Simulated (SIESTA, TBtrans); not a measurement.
# Green-function transport: 21 atomic layers of AlAs(001), As-terminated, between Pt(100) leads (relaxed at zero bias, lead layers held), part 2 of 3

Which level of theory is enough for the transmission of 21 atomic layers of AlAs(001), As-terminated, between Pt(100) leads (relaxed at zero bias, lead layers held)? The current runs along the third cell vector; the first and last atoms are layers of the leads.

SIESTA 5.4.2 and TBtrans 5.4.2; PBE, numerical atomic orbitals (DZP), PseudoDojo norm-conserving files converted to PSML; other levels are named step by step (the session's first sound run).

So far. Step 2 (Relaxing the channel): The path lists 4 of the run's 5 geometries; the energy of the last one is missing from the table. From the first geometry to the last the energy changes by -0.217 eV. Step 3 (The electrode): SIESTA lists orbital radii in bohr. The longest on the lead's atoms, 6.39 bohr, is 3.38 Å, so two such orbitals overlap up to 6.77 Å; the nearest atoms of layers two apart are 10.12 Å apart. The projectors of the pseudopotentials let the Hamiltonian reach a little farther than the overlap.

**4. The junction at zero bias, case PBE, DZP, periodic**

This step: PBE, numerical atomic orbitals (DZP), PseudoDojo norm-conserving files converted to PSML; periodic run of the junction (SIESTA 5.4.2).

System of this step: 21 atomic layers of AlAs(001), As-terminated, between Pt(100) leads as built, then relaxed. The cell holds 47 atoms: 26 Pt, 11 As and 10 Al. Cell: a = 3.970 Å, b = 3.970 Å, c = 56.441 Å, α = 90.0°, β = 90.0°, γ = 90.0°. Regions: left electrode layer, 8 atoms (8 Pt); scattering region, 31 atoms (10 Pt, 11 As and 10 Al); right electrode layer, 8 atoms (8 Pt). The structure's axis is c.

The junction runs as a periodic cell, and its Hamiltonian is saved for the transmission.

Input file DEV.fdf:

```
SystemLabel DEV
NumberOfAtoms 47
NumberOfSpecies 3
%block ChemicalSpeciesLabel
  1 78 Pt
  2 33 As
  3 13 Al
%endblock ChemicalSpeciesLabel
LatticeConstant 1.0 Ang
%block LatticeVectors
  3.970000 0.000000 0.000000
  0.000000 3.970000 0.000000
  0.000000 0.000000 56.440683
%endblock LatticeVectors
AtomicCoordinatesFormat Ang
%block AtomicCoordinatesAndAtomicSpecies
  0.000000 0.000000 0.992500 1
  1.985000 1.985000 0.992500 1
  1.985000 0.000000 2.977500 1
  0.000000 1.985000 2.977500 1
  0.000000 0.000000 4.962500 1
  1.985000 1.985000 4.962500 1
  1.985000 0.000000 6.947500 1
  0.000000 1.985000 6.947500 1
  0.000000 -0.000000 8.965895 1
  1.985000 1.985000 8.899210 1
  1.985000 -0.000000 10.870814 1
  0.000000 1.985000 11.023634 1
  0.000000 -0.000000 12.617493 2
  1.985000 0.000000 14.104544 3
  1.985000 1.985000 15.550831 2
  0.000000 1.985000 17.019651 3
  -0.000000 -0.000000 18.479079 2
  1.985000 0.000000 19.937664 3
  1.985000 1.985000 21.396577 2
  0.000000 1.985000 22.853978 3
  0.000000 0.000000 24.313278 2
  1.985000 0.000000 25.770385 3
  1.985000 1.985000 27.228694 2
  0.000000 1.985000 28.686172 3
  0.000000 0.000000 30.143598 2
  1.985000 -0.000000 31.602033 3
  1.985000 1.985000 33.059287 2
  0.000000 1.985000 34.517726 3
  -0.000000 0.000000 35.975649 2
  1.985000 0.000000 37.435288 3
  1.985000 1.985000 38.903109 2
  0.000000 1.985000 40.350588 3
  -0.000000 0.000000 41.839267 2
  1.985000 -0.000000 43.432844 1
  -0.000000 1.985000 43.586248 1
  0.000000 -0.000000 45.493225 1
  1.985000 1.985000 45.561791 1
  1.985000 0.000000 47.530194 1
  -0.000000 1.985000 47.505961 1
  0.000000 0.000000 49.493183 1
  1.985000 1.985000 49.493183 1
  1.985000 0.000000 51.478183 1
  0.000000 1.985000 51.478183 1
  0.000000 0.000000 53.463183 1
  1.985000 1.985000 53.463183 1
  1.985000 0.000000 55.448183 1
  0.000000 1.985000 55.448183 1
%endblock AtomicCoordinatesAndAtomicSpecies
XC.Functional GGA
XC.Authors PBE
PAO.BasisSize DZP
PAO.EnergyShift 0.01 Ry
PAO.SplitNorm 0.15
Mesh.Cutoff 300 Ry
ElectronicTemperature 300 K
Spin non-polarized
MaxSCFIterations 200
SCF.MustConverge true
SCF.DM.Tolerance 0.0001
SCF.H.Tolerance 0.001 eV
SCF.Mixer.Method Pulay
SCF.Mixer.Weight 0.05
SCF.Mixer.History 10
WriteMullikenPop 1
%block kgrid.MonkhorstPack
  6 0 0 0.0
  0 6 0 0.0
  0 0 2 0.0
%endblock kgrid.MonkhorstPack
%block TS.Elecs
  Left
  Right
%endblock TS.Elecs
%block TS.Elec.Left
  HS ELEC.TSHS
  DM-init bulk
  chemical-potential Left
  semi-inf-direction -A3
  electrode-position 1
  bulk true
  Eta 0.0001 eV
  Out-of-core true
  tbt.Out-of-core false
%endblock TS.Elec.Left
%block TS.Elec.Right
  HS ELEC.TSHS
  DM-init bulk
  chemical-potential Right
  semi-inf-direction +A3
  electrode-position end -1
  bulk true
  Eta 0.0001 eV
  Out-of-core true
  tbt.Out-of-core false
%endblock TS.Elec.Right
%block TS.ChemPots
  Left
  Right
%endblock TS.ChemPots
%block TS.ChemPot.Left
  mu V/2
  contour.eq
    begin
      C-Left
      T-Left
    end
%endblock TS.ChemPot.Left
%block TS.Contour.C-Left
  part circle
  from -120.0 eV + V/2 to -10 kT + V/2
  points 40
  method g-legendre
%endblock TS.Contour.C-Left
%block TS.Contour.T-Left
  part tail
  from prev to inf
  points 10
  method g-fermi
%endblock TS.Contour.T-Left
%block TS.ChemPot.Right
  mu -V/2
  contour.eq
    begin
      C-Right
      T-Right
    end
%endblock TS.ChemPot.Right
%block TS.Contour.C-Right
  part circle
  from -120.0 eV - V/2 to -10 kT - V/2
  points 40
  method g-legendre
%endblock TS.Contour.C-Right
%block TS.Contour.T-Right
  part tail
  from prev to inf
  points 10
  method g-fermi
%endblock TS.Contour.T-Right
TS.Elecs.Neglect.Principal true
TS.Contours.Eq.Pole 2.5 eV
%block TS.Contours.nEq
  neq
%endblock TS.Contours.nEq
%block TS.Contour.nEq.neq
  part line
  from -|V|/2 - 5 kT to |V|/2 + 5 kT
  delta 0.02 eV
  method mid-rule
%endblock TS.Contour.nEq.neq
Diag.ParallelOverK true
SaveElectrostaticPotential true
DM.UseSaveDM true
SolutionMethod diagon
TS.HS.Save true
```

Started as:

```bash
> OMP_NUM_THREADS=1 mpirun -n 4 siesta DEV.fdf > periodic.scf0.out
```

The program printed:

```text
[set-up: chosen lines alone; mixer, timer, moment and ruler lines and repeats of a warning are left out throughout]
                           *  WELCOME TO SIESTA  *
reinit: Reading from file DEV.fdf
reinit: System Label: DEV
Semicore shell(s) with  8 electrons included in the valence for Pt
Semicore shell(s) with 10 electrons included in the valence for As
# WARNING: This information might be incomplete!
siesta: System type = bulk
initatomlists: Number of atoms, orbitals, and projectors:     47   822  1210
redata: Spin configuration                          = none
redata: Mesh Cutoff                                 =   300.0000 Ry
redata: Max. number of SCF Iter                     =      200
Total number of electrons:   663.000000
siesta: k-grid: Number of k-points = 46
Attempting to read DM from file... Failed...
InitMesh: MESH = 48 x 48 x 600 = 1382400
InitMesh: Mesh cutoff (required, used) =   300.000   312.335 Ry
[...]
iscf     Eharris(eV)        E_KS(eV)     FreeEng(eV)     dDmax    Ef(eV) dHmax(eV)
   scf:    1   -64203.737736  -104569.758595  -104569.841190  1.002493 -0.362977**********
   scf:    2  3608206.240083  1023238.611713  1023238.578381 77.379746-19.025416**********
   scf:    3  -373317.026695   -88740.410054   -88740.478179 77.524787 -2.566600**********
   scf:    4  -125144.900908  -110851.585129  -110851.642444  1.399013 -3.006541934.290016
   scf:    5  -122170.658359  -123197.231708  -123197.328391  0.620161 -2.529847321.717144
   scf:    6  -123330.903242  -124504.613220  -124504.723794  0.354721 -2.300148119.621952
   scf:    7  -124567.125410  -124674.923767  -124675.050283  0.255658 -2.303396 40.503068
   scf:    8  -124676.548441  -124696.227644  -124696.356685  0.146316 -2.347259 19.642052
   scf:    9  -124697.336909  -124704.630969  -124704.765035  0.161765 -2.375531 14.169796
   scf:   10  -124301.377930  -124586.373806  -124586.489113  0.214300 -2.700231101.298403
   scf:   11  -124568.351697  -124700.966016  -124701.095923  0.191597 -2.481115 36.960792
   scf:   12  -122821.389836  -124157.154146  -124157.244845  0.420907 -3.234237218.259141
   scf:   13  -124898.527628  -124710.426210  -124710.567410  0.204183 -2.936255 45.854274
   scf:   14  -124738.818909  -124735.563066  -124735.708833  0.116048 -2.960898  8.637787
   scf:   15  -124738.072406  -124737.480397  -124737.627728  0.065196 -3.004923  6.441336
   scf:   16  -124735.271853  -124737.060232  -124737.208779  0.028727 -3.017331  5.894027
   scf:   17  -124737.694322  -124737.407157  -124737.556192  0.005621 -3.020678  4.691803
   scf:   18  -124737.917906  -124737.688362  -124737.838182  0.008050 -3.019830  3.638701
   scf:   19  -124737.807314  -124737.769377  -124737.920368  0.010439 -3.015155  4.002234
   scf:   20  -124738.086169  -124737.950984  -124738.102430  0.006173 -3.016400  2.690839
   scf:   21  -124737.838653  -124737.914797  -124738.066618  0.007957 -3.026375  2.360832
   scf:   22  -124737.982200  -124737.964011  -124738.115500  0.007665 -3.013974  2.434203
   scf:   23  -124738.124973  -124738.151852  -124738.304467  0.013008 -2.962420  1.171548
   scf:   24  -124738.058546  -124738.128631  -124738.281675  0.007262 -2.966009  1.560005
   scf:   25  -124738.208285  -124738.184385  -124738.337019  0.007087 -2.951313  0.313474
   scf:   26  -124738.199503  -124738.194162  -124738.346620  0.003396 -2.943951  0.331176
   scf:   27  -124738.206136  -124738.202514  -124738.354975  0.004466 -2.934072  0.213040
   scf:   28  -124738.204320  -124738.203715  -124738.356158  0.001411 -2.931043  0.113304
   scf:   29  -124738.203750  -124738.203816  -124738.356272  0.000564 -2.930297  0.106087
   scf:   30  -124738.203344  -124738.203789  -124738.356338  0.000715 -2.930678  0.091743
   scf:   31  -124738.203568  -124738.203934  -124738.356465  0.000864 -2.928671  0.101463
   scf:   32  -124738.203928  -124738.203987  -124738.356579  0.000406 -2.928626  0.068761
   scf:   33  -124738.203971  -124738.204004  -124738.356692  0.000554 -2.929057  0.040283
   scf:   34  -124738.203936  -124738.203976  -124738.356721  0.000342 -2.929382  0.012001
   scf:   35  -124738.203922  -124738.203954  -124738.356721  0.000145 -2.929529  0.019858
   scf:   36  -124738.203957  -124738.203957  -124738.356727  0.000056 -2.929555  0.010501
   scf:   37  -124738.203957  -124738.203957  -124738.356727  0.000007 -2.929568  0.010758
   scf:   38  -124738.203956  -124738.203957  -124738.356726  0.000018 -2.929570  0.010741
   scf:   39  -124738.203957  -124738.203958  -124738.356727  0.000041 -2.929542  0.003988
   scf:   40  -124738.203958  -124738.203959  -124738.356728  0.000047 -2.929482  0.006302
   scf:   41  -124738.203965  -124738.203963  -124738.356729  0.000056 -2.929574  0.003354
   scf:   42  -124738.203971  -124738.203967  -124738.356732  0.000046 -2.929605  0.002816
   scf:   43  -124738.203963  -124738.203965  -124738.356733  0.000083 -2.929596  0.001964
   scf:   44  -124738.203965  -124738.203965  -124738.356734  0.000039 -2.929565  0.001562
   scf:   45  -124738.203965  -124738.203965  -124738.356734  0.000016 -2.929549  0.002415
   scf:   46  -124738.203968  -124738.203966  -124738.356734  0.000016 -2.929523  0.001760
   scf:   47  -124738.203969  -124738.203968  -124738.356734  0.000009 -2.929515  0.000781
SCF Convergence by DM+H criterion
max |DM_out - DM_in|         :     0.0000085465
max |H_out - H_in|      (eV) :     0.0007811936
SCF cycle converged after 47 iterations
[...]
siesta: E_KS(eV) =          -124738.2040
[...]
Max    0.208637    constrained
[...]
siesta: Final energy (eV):
siesta:  Band Struct. =  -20552.476845
siesta:       Kinetic =   49425.726566
siesta:       Hartree =  789609.597075
siesta:         Edftu =       0.000000
siesta:       Eso     =       0.000000
siesta:    Ext. field =       0.000000
siesta:         Exch. =  -22796.688178
siesta:         Corr. =   -1421.867031
siesta:     Bulk bias =       0.000000
siesta:   Exch.-corr. =  -24218.555209
siesta:  Ion-electron =-1632043.932205
siesta:       Ion-ion =  692488.959805
siesta:       Ekinion =       0.000000
siesta: D3 dispersion =       0.000000
siesta:         Total = -124738.203968
siesta:         Fermi =      -2.929515
[...]
WARNING: BASIS_ENTHALPY and BASIS_HARRIS_ENTHALPY files are deprecated. They will be removed in future releases.
[...]
Job completed
Job completed
```

Run time: 23 min. Hardware: 4 MPI ranks of Arm Neoverse V2, shared host; peak memory 2 GiB.

Numbers from this step:

| Item | Value |
| --- | --- |
| free energy | -124738.3567 eV |
| Fermi energy | -2.930 eV |
| orbitals | 822 |
| lead step | 0.004007 eV |

This run is periodic; the leads' self-energies come in only at the next step. Counted from each run's Fermi level, the end layer's on-site energies lie 0.0040 eV from those of the bulk electrode, a small step on average.

**5. Transmission at zero bias, case PBE, DZP, periodic**

This step: PBE, numerical atomic orbitals (DZP), PseudoDojo norm-conserving files converted to PSML; Hamiltonian of the periodic cell between leads' self-energies (TBtrans 5.4.2).

T(E) comes from the Green function of the saved Hamiltonian with both leads attached, energy by energy.

Input file TBT.fdf:

```
TS.Voltage 0 eV
TBT.HS DEV.TSHS
%block TBT.k
  8 0 0 0.0
  0 8 0 0.0
  0 0 1 0.0
%endblock TBT.k
%block TBT.Contour.line
  from -1.02 eV to 1.02 eV
  delta 0.04 eV
  method mid-rule
%endblock TBT.Contour.line
TBT.T.Bulk true
TBT.DOS.Gf true
TBT.T.Eig 3
TBT.Elecs.Eta 0.0001 eV
%include DEV.fdf
```

Started as:

```bash
> OMP_NUM_THREADS=1 mpirun -n 4 tbtrans TBT.fdf > periodic.tbt0.out
```

The program printed:

```text
[set-up: chosen lines alone; mixer, timer, moment and ruler lines and repeats of a warning are left out throughout]
                           *  WELCOME TO TBtrans  *
reinit: Reading from file TBT.fdf
reinit: System Label: DEV
tbt: Number of transport k-points = 34
tbt: Electronic temperature (reference)             =  300.0000 K
tbt: No applied bias
tbt:           >> Electrodes <<
tbt: >> Left
tbt:   Chemical shift                               =    0.000000 eV
tbt:   Electronic temperature                       =  300.000000 K
tbt:   Electrode self-energy imaginary Eta          =  0.1000E-03 eV
tbt: >> Right
tbt:   Chemical shift                               =    0.000000 eV
tbt:   Electronic temperature                       =  300.000000 K
tbt:   Electrode self-energy imaginary Eta          =  0.1000E-03 eV
ts:              >> TBtrans contour <<
 Left principal cell is perfect!
 Right principal cell is perfect!
Region (31): [A]-device
  [ 9 -- 39 ]
  [ 1 -- 8 ]
  [ 9 -- 14 ]
  [ 40 -- 47 ]
  [ 33 -- 39 ]
Region (6): [TRI] device region
tbt: [memory] sum of electrode and sparse: 18.257 MB
tbt: Estimated file size of DEV.TBT.nc: 5.486 MB
[...]
Currents (ensure entire Fermi function window):
Left -> Right, V [V] / I [A]:  0.00000     V /  0.00000     A
Left -> Right, V [V] / P [W]:  0.00000     V /  0.00000     W
```

Wall time 2.5 min (4 MPI ranks); peak memory 0.26 GiB.

Numbers from this step:

| Property | Result |
| --- | --- |
| transmission at the Fermi level | 2.12e-5 |
| open channels of the lead | 4.058 |
| conductance | 2.25e-5 G₀ |
| conductance per area | 1.10e10 S/m² |

One spin. Transmission against energy, zero at the Fermi level:

| energy (eV) | transmission |
| --- | --- |
| -1.000 | 2.5e-4 |
| -0.920 | 1.6e-4 |
| -0.800 | 8.9e-5 |
| -0.720 | 6.5e-5 |
| -0.600 | 4.3e-5 |
| -0.520 | 3.4e-5 |
| -0.440 | 2.9e-5 |
| -0.320 | 2.5e-5 |
| -0.240 | 2.1e-5 |
| -0.160 | 2.0e-5 |
| -0.040 | 2.1e-5 |
| 0.000 | 2.1e-5 |
| 0.040 | 2.5e-5 |
| 0.160 | 3.7e-5 |
| 0.240 | 1.0e-4 |
| 0.320 | 1.3e-4 |
| 0.440 | 0.00223 |
| 0.480 | 0.0159 |
| 0.520 | 0.0155 |
| 0.600 | 0.00432 |
| 0.720 | 0.00750 |
| 0.800 | 0.0209 |
| 0.840 | 0.0604 |
| 0.920 | 0.0748 |
| 1.000 | 0.0472 |

At the mean Fermi level; k in fractions of b1, b2. Transmission by k:

| k1 | k2 | weight | t |
| --- | --- | --- | --- |
| -0.375 | 0 | 0.03125 | 4.49e-5 |
| -0.25 | 0 | 0.03125 | 2.98e-5 |
| -0.125 | 0 | 0.03125 | 3.50e-5 |
| 0 | 0 | 0.01562 | 7.28e-4 |
| 0.5 | 0 | 0.01562 | 6.04e-5 |
| -0.375 | 0.125 | 0.03125 | 2.40e-7 |
| -0.25 | 0.125 | 0.03125 | 9.59e-7 |
| -0.125 | 0.125 | 0.03125 | 1.06e-5 |
| 0 | 0.125 | 0.03125 | 3.11e-5 |
| 0.125 | 0.125 | 0.03125 | 1.06e-5 |
| 0.25 | 0.125 | 0.03125 | 9.59e-7 |
| 0.375 | 0.125 | 0.03125 | 2.40e-7 |
| 0.5 | 0.125 | 0.03125 | 7.11e-8 |
| -0.375 | 0.25 | 0.03125 | 4.04e-8 |
| -0.25 | 0.25 | 0.03125 | 1.17e-6 |
| -0.125 | 0.25 | 0.03125 | 9.68e-7 |
| 0 | 0.25 | 0.03125 | 2.84e-5 |
| 0.125 | 0.25 | 0.03125 | 9.68e-7 |
| 0.25 | 0.25 | 0.03125 | 1.17e-6 |
| 0.375 | 0.25 | 0.03125 | 4.04e-8 |
| 0.5 | 0.25 | 0.03125 | 5.70e-8 |
| -0.375 | 0.375 | 0.03125 | 7.12e-6 |
| -0.25 | 0.375 | 0.03125 | 3.76e-8 |
| -0.125 | 0.375 | 0.03125 | 2.43e-7 |
| 0 | 0.375 | 0.03125 | 4.29e-5 |
| 0.125 | 0.375 | 0.03125 | 2.43e-7 |
| 0.25 | 0.375 | 0.03125 | 3.76e-8 |
| 0.375 | 0.375 | 0.03125 | 7.12e-6 |
| 0.5 | 0.375 | 0.03125 | 5.03e-9 |
| -0.375 | 0.5 | 0.03125 | 4.07e-9 |
| -0.25 | 0.5 | 0.03125 | 6.03e-8 |
| -0.125 | 0.5 | 0.03125 | 7.84e-8 |
| 0 | 0.5 | 0.01562 | 5.81e-5 |
| 0.5 | 0.5 | 0.01562 | 3.36e-9 |

Mulliken DOS an atom, one spin over height of the atomic layer and energy from the Fermi level.

log10 of the mean of each cell in states/eV. Values, 12 rows by 16 columns:
```
-0.7 -0.6 -1.0 -1.2 -1.2 -1.2 -1.3 -1.2 -1.2 -1.2 -1.2 -1.2 -1.1 -0.7 -0.7 -0.7
-0.6 -0.7 -1.1 -1.3 -1.4 -1.4 -1.5 -1.4 -1.4 -1.4 -1.4 -1.4 -1.2 -0.8 -0.7 -0.7
-0.7 -0.9 -1.3 -1.6 -1.9 -2.1 -2.0 -2.1 -2.0 -2.0 -2.0 -1.8 -1.4 -1.0 -0.8 -0.8
-0.5 -0.7 -1.1 -1.5 -1.8 -2.0 -2.1 -2.1 -2.1 -2.0 -1.9 -1.6 -1.3 -0.8 -0.6 -0.6
-0.3 -0.6 -1.1 -1.6 -2.2 -2.7 -3.0 -3.2 -3.1 -2.8 -2.3 -1.8 -1.4 -0.8 -0.4 -0.3
-0.2 -0.6 -1.1 -1.7 -2.2 -2.8 -3.2 -3.5 -3.3 -2.9 -2.4 -1.9 -1.4 -0.9 -0.3 -0.1
-0.1 -0.6 -1.1 -1.6 -2.1 -2.7 -3.2 -3.5 -3.3 -2.9 -2.4 -1.8 -1.4 -0.9 -0.3  0.0
 0.0 -0.6 -1.0 -1.6 -2.2 -2.8 -3.2 -3.5 -3.3 -2.9 -2.4 -1.8 -1.3 -0.8 -0.2  0.0
-0.1 -0.6 -1.1 -1.7 -2.2 -2.8 -3.3 -3.6 -3.4 -3.0 -2.5 -1.9 -1.4 -0.9 -0.3 -0.1
-0.2 -0.7 -1.2 -1.8 -2.3 -2.9 -3.3 -3.6 -3.4 -3.0 -2.5 -2.0 -1.5 -1.0 -0.3 -0.2
-0.2 -0.7 -1.2 -1.8 -2.3 -2.8 -3.2 -3.4 -3.3 -2.9 -2.5 -2.0 -1.5 -1.0 -0.3 -0.2
-0.2 -0.7 -1.3 -1.9 -2.3 -2.7 -3.0 -3.2 -3.1 -2.8 -2.5 -2.0 -1.6 -1.1 -0.3 -0.3
```
Columns: height of the atomic layer (Å) from 8.93 to 47.5 (not evenly spaced); rows upwards: energy from the Fermi level (eV) from -1 to 1.

One spin. Table of open channels of the lead by energy, zero at the Fermi level:

energy (eV), open channels of the lead and a bar from the least value:
```
   -1.000       4.00 ####################
   -0.920       3.87 ###################
   -0.880       3.87 ###################
   -0.800       3.62 #################
   -0.720       4.18 ######################
   -0.640       4.18 ######################
   -0.600       4.18 ######################
   -0.520       4.06 ####################
   -0.440       4.49 ########################
   -0.360       4.81 ###########################
   -0.320       4.43 ########################
   -0.240       5.18 ##############################
   -0.160       5.12 #############################
   -0.120       5.12 #############################
   -0.040       4.80 ###########################
    0.000       4.06 ####################
    0.040       4.01 ####################
    0.120       3.17 #############
    0.160       2.70 #########
    0.240       2.20 #####
    0.320       2.14 ####
    0.360       2.14 ####
    0.440       1.94 ###
    0.520       1.64 
    0.600       1.64 
    0.640       1.64 
    0.720       1.64 
    0.800       1.76 #
    0.880       1.89 ##
    0.920       1.76 #
    1.000       1.77 #
```

One spin; device region. Table of density of states, device by energy, zero at the Fermi level; read off at these points:

| energy (eV) | density of states, device (states/eV) |
| --- | --- |
| -1.000 | 6.39 |
| -0.960 | 6.00 |
| -0.920 | 6.54 |
| -0.880 | 5.90 |
| -0.840 | 5.88 |
| -0.800 | 6.41 |
| -0.720 | 7.36 |
| -0.680 | 7.20 |
| -0.640 | 7.19 |
| -0.560 | 6.84 |
| -0.520 | 6.83 |
| -0.440 | 8.45 |
| -0.400 | 7.98 |
| -0.360 | 8.51 |
| -0.280 | 10.3 |
| -0.240 | 10.1 |
| -0.200 | 10.2 |
| -0.120 | 9.00 |
| -0.080 | 8.74 |
| -0.040 | 9.89 |
| 0.000 | 7.45 |
| 0.040 | 7.58 |
| 0.080 | 7.56 |
| 0.120 | 6.58 |
| 0.160 | 8.24 |
| 0.200 | 7.63 |
| 0.240 | 5.42 |
| 0.280 | 4.67 |
| 0.360 | 4.82 |
| 0.400 | 4.71 |
| 0.440 | 3.10 |
| 0.520 | 2.75 |
| 0.560 | 2.44 |
| 0.640 | 2.24 |
| 0.680 | 2.27 |
| 0.720 | 2.51 |
| 0.800 | 4.09 |
| 0.840 | 5.19 |
| 0.880 | 3.68 |
| 0.960 | 3.78 |
| 1.000 | 4.03 |

Eigenchannel transmission against energy, zero at the Fermi level:

| energy (eV) | channel 1 | channel 2 | channel 3 |
| --- | --- | --- | --- |
| -1.000 | 2.3e-4 | 1.2e-5 | 9.1e-6 |
| -0.920 | 1.5e-4 | 5.7e-6 | 2.2e-6 |
| -0.880 | 1.2e-4 | 4.3e-6 | 1.2e-6 |
| -0.800 | 8.6e-5 | 2.7e-6 | 4.3e-7 |
| -0.720 | 6.4e-5 | 1.4e-6 | 1.8e-7 |
| -0.640 | 4.8e-5 | 8.1e-7 | 8.4e-8 |
| -0.600 | 4.3e-5 | 6.3e-7 | 5.5e-8 |
| -0.520 | 3.4e-5 | 3.4e-7 | 1.4e-8 |
| -0.440 | 2.8e-5 | 4.2e-7 | 9.5e-9 |
| -0.360 | 2.5e-5 | 4.9e-7 | 7.1e-9 |
| -0.320 | 2.4e-5 | 4.9e-7 | 6.2e-9 |
| -0.240 | 2.1e-5 | 5.7e-7 | 4.9e-9 |
| -0.160 | 1.9e-5 | 6.0e-7 | 7.7e-9 |
| -0.120 | 1.9e-5 | 7.0e-7 | 2.6e-8 |
| -0.040 | 2.0e-5 | 1.1e-6 | 3.7e-9 |
| 0.000 | 2.0e-5 | 9.1e-7 | 4.6e-9 |
| 0.040 | 2.4e-5 | 1.1e-6 | 2.3e-8 |
| 0.120 | 2.6e-5 | 1.8e-6 | 1.7e-8 |
| 0.160 | 3.5e-5 | 2.5e-6 | 1.6e-8 |
| 0.240 | 9.5e-5 | 5.5e-6 | 1.8e-8 |
| 0.320 | 1.1e-4 | 1.7e-5 | 7.5e-8 |
| 0.360 | 1.9e-4 | 3.4e-5 | 1.1e-7 |
| 0.440 | 0.00200 | 2.2e-4 | 2.7e-7 |
| 0.520 | 0.00998 | 0.00552 | 6.0e-7 |
| 0.600 | 0.00233 | 0.00199 | 1.3e-6 |
| 0.640 | 0.00259 | 0.00135 | 1.9e-6 |
| 0.720 | 0.00612 | 0.00138 | 3.4e-6 |
| 0.800 | 0.0180 | 0.00292 | 4.9e-6 |
| 0.880 | 0.0177 | 0.00849 | 4.2e-6 |
| 0.920 | 0.0708 | 0.00400 | 2.7e-7 |
| 1.000 | 0.0442 | 0.00297 | 4.4e-7 |

The conductance is 2.2e-5 G0. The largest eigenchannels at the Fermi level pass 2.0e-5 and 9.1e-7 (means over the transverse mesh). A single transverse k-point gives 54 % of T at the Fermi level, so the value hangs on the mesh. By hand: With G0 = 2e²/h = 77.48 µS, G = 2.2e-5 × 77.48 µS = 0.00174 µS, a resistance of 575 MΩ a cell. Per area that is a resistance of 90.6 Ω µm². The largest transmission lies at normal incidence, 7.3e-4.

(Part 2 of 3 ends here.)

[Logs are printed without paths, hosts, clocks, repeated set-up lines and the standing remarks that a program may print on its own settings, such as how far it seeks lower states.]

[Hosts, paths, dates, database ids (printed as entryN), source tags and the programs' standing remarks are cut or masked in the printed files.]

[The hand estimate by Mott's formula is printed only where it lies within 25 % of the full integral.]
